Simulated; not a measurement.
Entries from a set of simulations; values are calculated unless marked as measured.

### Honeycomb PN monolayer in a perpendicular field

The cell holds 2 atoms: 1 N and 1 P. Its edges and angles: a = 2.716 Å, b = 2.716 Å, c = 18.869 Å, α = 90.0°, β = 90.0°, γ = 120.0°. Vacuum lies along c.

```yaml
method: plane-wave DFT, PBE-D3(BJ), built-in PAW (and 1 further level or step)
program: unnamed code
settings_of_one_run: cutoff 420 eV, 18×18×1 k-mesh, smearing width 0.02585 eV, 1 layers, stack honeycomb PN monolayer
cost: 4 runs, 29 s in all on 2 threads of Arm Neoverse V2, shared host (the runs of this entry)
notes: The program’s warnings: xc potential rough in thin density. Semilocal functionals give gaps that are too small, and excitons are not included.
gap_without_field: 1.84 eV
ionisation_energy_upper_face: 6.67 eV
electron_affinity_upper_face: 4.83 eV
step_between_the_vacuum_levels: -0.733 eV
equivalent_conductor_thickness_atoms_held: 2.96 Å
```

The induced dipole equals that of a perfect conductor 2.96 Å thick, while the outer atoms lie 0.87 Å apart; an out-of-plane ε follows only once a thickness t is chosen, by 1 − 1/ε = 2.96 Å / t. The two faces differ: the vacuum level above lies 0.73 eV lower than the one below.

[Logs are printed without paths, hosts, clocks, repeated set-up lines and the standing remarks that a program may print on its own settings, such as how far it seeks lower states.]

[Hosts, paths, dates, database ids (printed as entryN), source tags and the programs' standing remarks are cut or masked in the printed files.]

[Maps of the electrostatic potential energy from the program leave out the sawtooth potential of an applied field or a dipole correction, so their vacuum need not be flat; planar profiles and work functions include it.]
